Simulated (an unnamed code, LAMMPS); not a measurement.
# How settings change the result for amorphous SiO1.7 (154 atoms), part 2 of 2

Aim: see how far forces, energy and pressure of amorphous SiO1.7 (154 atoms) move when the settings change, and what each change costs. A setting counts as converged where the r.m.s. difference of forces stays under 1 % of the r.m.s. force.

unnamed code; Kohn-Sham DFT, PBE, PAW (set soft_2), plane waves.

The cell: 57 Si and 97 O. The quench rate of 10 K/ps is orders of magnitude faster than experiment. The network of bonds at the start is that of the classical potential that made the cell. The Brillouin zone is sampled at Γ only, in a cell whose shortest periodic width is 13 Å.

So far. Step 8 (Cutoff 500 eV): Forces differ from the reference by 0.68 meV/Å r.m.s., 0.053 % of their size, well within a tolerance of 1 %; the energy by -3.0 meV/atom. Step 9 (Functional LDA): Forces differ from the reference by 159 meV/Å r.m.s., 12 % of their size; the pressure by -5.8 GPa.

### 12. Structure statistics

Bonds and neighbours are counted at the geometry of the runs.

Density 2.22 g/cm³, 15.32 Å³ an atom.

Pair distribution functions g(r), in bins of 0.1 Å:

```
r (Å)  total   O-O   O-Si  Si-Si
 1.55   0.00  0.00   0.00   0.00
 1.65   9.75  0.00  20.90   0.00
 1.75   2.06  0.00   4.41   0.00
 1.85   0.00  0.00   0.00   0.00
 1.95   0.00  0.00   0.00   0.00
 2.05   0.00  0.00   0.00   0.00
 2.15   0.00  0.00   0.00   0.00
 2.25   0.03  0.08   0.00   0.00
 2.35   0.20  0.36   0.00   0.43
 2.45   0.53  1.07   0.00   0.76
 2.55   0.80  2.03   0.00   0.00
 2.65   1.37  3.40   0.05   0.00
 2.75   1.68  4.12   0.09   0.00
 2.85   1.28  2.89   0.12   0.57
 2.95   1.09  1.43   0.31   2.78
 3.05   0.80  0.73   0.44   2.24
 3.15   1.00  0.40   0.34   4.99
 3.25   0.98  0.53   0.58   3.63
 3.35   0.56  0.32   0.85   0.31
 3.45   0.58  0.37   0.85   0.29
 3.55   0.73  0.54   1.00   0.36
 3.65   0.83  0.48   1.30   0.26
 3.75   1.05  0.62   1.62   0.33
 3.85   1.06  0.86   1.49   0.16
 3.95   0.90  0.51   1.42   0.29
 4.05   1.18  0.75   1.74   0.50
 4.15   1.11  0.72   1.50   0.94
 4.25   1.20  0.86   1.66   0.64
 4.35   1.38  1.04   1.78   1.04
 4.45   1.01  0.74   1.24   1.00
 4.55   1.08  1.18   1.00   1.06
 4.65   0.84  1.05   0.55   1.23
 4.75   0.88  1.27   0.56   0.88
 4.85   0.97  1.36   0.65   0.98
 4.95   0.93  1.17   0.64   1.23
 5.05   1.10  1.57   0.58   1.50
 5.15   1.19  1.63   0.77   1.39
 5.25   1.13  1.33   0.95   1.13
 5.35   1.05  1.14   0.93   1.21
 5.45   1.10  1.14   1.06   1.13
 5.55   1.05  1.02   0.98   1.35
 5.65   0.96  0.91   0.98   1.01
 5.75   0.94  0.91   0.95   1.02
 5.85   0.87  0.69   1.03   0.84
```

Bonds by pair of elements; cutoffs follow the first minimum of g(r), held within bounds set by covalent radii, and pairs that aren't listed don't count as bonded:

```
pair A-B  cutoff (Å)  bonds  mean length (Å)  spread (Å)  shortest (Å)  B about A  A about B
    O-Si        2.12    207             1.67       0.036          1.60       2.13       3.63
   Si-Si        2.51      6             2.42       0.076          2.30      0.211      0.211
```

How many atoms have how many bonded neighbours:

```
element  mean   2   3   4
      O  2.13  84  13   0
     Si  3.84   0   9  48
```

Oxygen atoms by the number of network formers (Si, P, Ge, B, Al, As, Ga) bound to them:

```
network formers bound to O  O atoms  per cent
                         0        0         0
                         1        0         0
                         2       84      86.6
                         3       13      13.4
```

Network units: each former by its oxygen neighbours and how many of them bridge to another former:

```
former  O neighbours  bridging O  atoms
    Si             2           2      3
    Si             3           3     15
    Si             4           4     39
```

Rings of the network by King's shortest-path rule, up to 12 atoms, one path for each pair of neighbours; H, halogens, alkali and alkaline-earth atoms are left out, and the last column divides by all other atoms, bonded or not:

```
ring size (atoms)  rings  per network atom
                5      1             0.006
                6      4             0.026
                7      3             0.019
                8     11             0.071
                9      8             0.052
               10     22             0.143
               11      8             0.052
               12     28             0.182
```

By these cutoffs 87 % of O atoms have 2 and 84 % of Si atoms have 4 bonded neighbours. 87 % of the oxygens bridge two formers (Si) and 0 % are non-bridging; 13 % join three. The commonest Si unit has 4 oxygens, 4 of them shared with other formers (39 of 57 atoms). Rings of 12 atoms are the most common (33 % of those counted); sizes run from 5 to 12, where the search stops.

Local excerpt of 17 atoms (numbers count through the whole input) about O138, which has 3 bonded neighbours where the commonest count for O is 2; x, y, z are measured from there.

```
atom      x      y      z  distance (Å)  bonds  Löwdin charge (e)     Fx     Fy  Fz (eV/Å)
O138   0.00   0.00   0.00          0.00      3              -0.73   0.32  -0.25       0.69
Si46   0.50  -0.12   1.62          1.70      4               1.63   1.21   0.75       4.08
Si26  -1.63  -0.42  -0.33          1.71      4               1.65  -3.04  -0.38      -0.80
Si12   1.00   0.58  -1.36          1.79      4               1.20  -1.01   1.84      -3.42
O151  -2.49   0.57   0.72          2.65      2              -0.77   0.82  -0.05      -0.54
O134  -1.89   0.04  -1.89          2.68      2              -0.77  -0.42  -0.66       0.86
 O63  -0.41  -1.26   2.38          2.72      2              -0.75  -0.10   0.70      -1.90
O122   0.17   1.20   2.56          2.83      2              -0.78   0.46   0.44      -0.21
O110   2.07  -0.50  -1.89          2.85      2              -0.76   1.97  -1.35       0.37
O142  -1.93  -2.07  -0.34          2.86      2              -0.75  -0.90   2.37       1.34
O111   1.65   2.07  -1.11          2.87      2              -0.77   0.41  -0.64       0.80
 O66   2.14  -0.33   1.92          2.89      2              -0.76  -1.90  -0.28      -1.92
Si39   0.07   1.04  -3.60          3.75      3               0.50   2.11   2.28       3.14
 Si6  -1.09  -2.75   2.48          3.86      3               1.12   0.72  -0.49       6.42
Si14  -1.42  -3.64  -0.16          3.91      3               1.00   3.01  -0.35      -5.55
Si41  -3.02   1.85   1.66          3.91      4               1.68   2.46   1.20      -0.33
Si54   2.97  -1.82  -1.79          3.92      4               1.71  -1.47  -1.44       0.31
```

The column of bonds counts only the pairs O-Si within 2.12 Å, Si-Si within 2.51 Å; other neighbours, such as metal atoms beside each other in a compound, aren't counted, and periodic images can show an atom twice.

### 13. Summary of results

```json
{
  "free energy per atom": "-593.2634 eV/atom",
  "pressure": "1.743 GPa",
  "r.m.s. force component": "1.283 eV/Å",
  "wall time of the 7 DFT runs": "12 min"
}
```

In words: Tightening the reference moves its forces by 0.053 % with a cutoff of 500 eV, within the tolerance. No finished run tests a denser k-mesh on its own, so convergence there is open, and in a cell without a clear gap sampling can be the largest error. Of the other numerical variants, support functions medium (0.05 %) stays within 1 % of the reference; cutoff 250 eV (8.1 %) lies over 1 %. Among the changes of functional, dispersion, potentials or spin set against this reference, functional r2SCAN (500 eV) moves the forces most, by 168 meV/Å r.m.s. (13 %). At 154 atoms the run with support functions medium takes roughly 5.4 times the time of plane waves (whose run also made extra analyses, so the like-for-like ratio is larger), in 14 SCF cycles against 17. In energy the support functions at preset levels lie below plane waves at 420 eV. Their grid holds more waves than that cutoff, so part of the difference is likely the reference's own basis error.

Counting bands leaves a spacing of only 0.077 eV (at Γ alone), which the smearing bridges: 5 levels are partly filled by over 2 %, so a gap, if any, is small at this level. With the cutoffs above, 87 % of O atoms have 2 and 84 % of Si atoms have 4 bonded neighbours. 87 % of the oxygens bridge two formers (Si) and 0 % are non-bridging; 13 % join three.

What to keep in mind: The force components of 1.3 eV/Å r.m.s. hold both thermal displacement and the mismatch between the potential that made the cell and DFT. The pressure of 1.7 GPa is that of one thermal frame, in which the classical model's bond lengths enter as well as the volume, without the kinetic term.

Measured cost of this study's runs, whether or not they are used above (Si57O97, 154 atoms), on shared hosts:

| program | run | level | k-mesh | cutoff | hardware | wall time |
| --- | --- | --- | --- | --- | --- | --- |
| unnamed code | SCF and DOS | PBE | 1×1×1 | 420 eV | 4 threads of Intel Xeon Platinum 8259CL at 2.50GHz (Skylake/Cascade Lake) | 56 s |
| unnamed code | SCF and DOS | r2SCAN | 1×1×1 | 500 eV | 4 threads of Intel Xeon Platinum 8259CL at 2.50GHz (Skylake/Cascade Lake) | 2.3 min |
| unnamed code | SCF and DOS | PBE, medium-accuracy support functions | 1×1×1 | 464 eV | 4 threads of Intel Xeon Platinum 8259CL at 2.50GHz (Skylake/Cascade Lake) | 5 min |
| unnamed code | SCF and DOS | RPBE | 1×1×1 | 420 eV | 4 threads of Intel Xeon Platinum 8259CL at 2.50GHz (Skylake/Cascade Lake) | 55 s |
| unnamed code | SCF and DOS (altered settings) | PBE | 1×1×1 | 250 eV | 4 threads of Intel Xeon Platinum 8259CL at 2.50GHz (Skylake/Cascade Lake) | 31 s |
| unnamed code | SCF and DOS | PBE | 1×1×1 | 500 eV | 4 threads of Intel Xeon Platinum 8259CL at 2.50GHz (Skylake/Cascade Lake) | 69 s |
| unnamed code | SCF and DOS | LDA | 1×1×1 | 420 eV | 4 threads of Intel Xeon Platinum 8259CL at 2.50GHz (Skylake/Cascade Lake) | 53 s |

[Logs are printed without paths, hosts, clocks, repeated set-up lines and the standing remarks that a program may print on its own settings, such as how far it seeks lower states.]

[Hosts, paths, dates, database ids (printed as entryN), source tags and the programs' standing remarks are cut or masked in the printed files.]
